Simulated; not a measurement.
## PtS2 (model cell, started as rutile), mode at Γ of 158.7i cm⁻¹, pattern of space group no. 58: energy from the parent against largest atomic shift, fitted and tested on a withheld row

System: PtS2 (model cell, started as rutile), mode at Γ of 158.7i cm⁻¹, pattern of space group no. 58, 2 Pt and 4 S in the cell. Cell as run: a = 5.451, b = 5.451, c = 3.821 Å, angles 90.0, 90.0, 90.0°, 6 atoms. From the study “PtS2 (model cell, started as rutile): following an unstable mode”.

Method: DFT PBE, scalar-relativistic, plane waves, PAW. Settings shared by all rows: cutoff 420 eV, 6×6×8 k-mesh, Methfessel-Paxton occupations, smearing width 0.15 eV. Each path keeps the symmetry of its pattern, so a lower phase may lie along a pattern not tried. Spin-orbit coupling is left out, which can matter for the heavy elements here. The starting cell was built on a prototype and not taken from a measurement, so the phase need not exist.

The table, with one value held back:

| largest atomic shift (Å) | energy from the parent (meV/atom) |
| --- | --- |
| 0 | 0.00 |
| 0.04 | -1.56 |
| 0.08 | ? |
| 0.14 | -18.42 |
| 0.22 | -41.13 |
| 0.32 | -70.32 |
| 0.45 | -92.10 |
| 0.6 | -72.86 |

Fit the rows given and predict the energy from the parent at largest atomic shift = 0.08 Å.

**Law.** Measured from the parent, where it is zero, the energy is expanded in even powers of the amplitude, as for a mode whose two signs are alike. In symbols, E = c2 u² + c4 u⁴ + c6 u⁶, with energy from the parent in meV/atom.

**Fit.** Least squares on 6 rows gives c2 = -993.543, c4 = 3262.11 and c6 = -2957.12.

| largest atomic shift (Å) | computed | fit | computed − fit |
| --- | --- | --- | --- |
| 0.04 | -1.56 | -1.581 | 0.021 |
| 0.14 | -18.42 | -18.243 | -0.177 |
| 0.22 | -41.13 | -40.781 | -0.349 |
| 0.32 | -70.32 | -70.708 | 0.388 |
| 0.45 | -92.10 | -91.981 | -0.119 |
| 0.6 | -72.86 | -72.873 | 0.013 |

The quadratic term is negative, so the parent is unstable along this mode; the fit's minimum lies at u = 0.464 Å, 92.2 meV/atom down.

**Prediction.** At largest atomic shift = 0.08 Å the law predicts -6.226 meV/atom. The computed value is -6.18 meV/atom, 0.046 above the prediction. The row lies between fitted rows, so this is an interpolation. The miss is smaller than the rms residual of the fit, 0.231.

Wall times in the study that this comes from, which may hold more runs than are used here (PBE, PtS2, 6 atoms, cutoff 420 eV), all on 8 threads of Arm Neoverse V2, shared host:

| run | k-mesh | q-mesh | runs | wall time |
| --- | --- | --- | --- | --- |
| SCF | 4×4×6 | – | 1 | 0.79 s |
| cell relaxation | 6×6×8 | – | 2 | 3.9 to 9 s each |
| DFPT phonons | 6×6×8 | – | 1 | 24 s |
| DFPT phonons | 6×6×8 | 1×1×2 | 1 | 38 s |
| SCF | 6×6×8 | – | 8 | 1.3 to 2.1 s each |

[Hosts, paths, dates, database ids (printed as entryN), source tags and the programs' standing remarks are cut or masked in the printed files.]
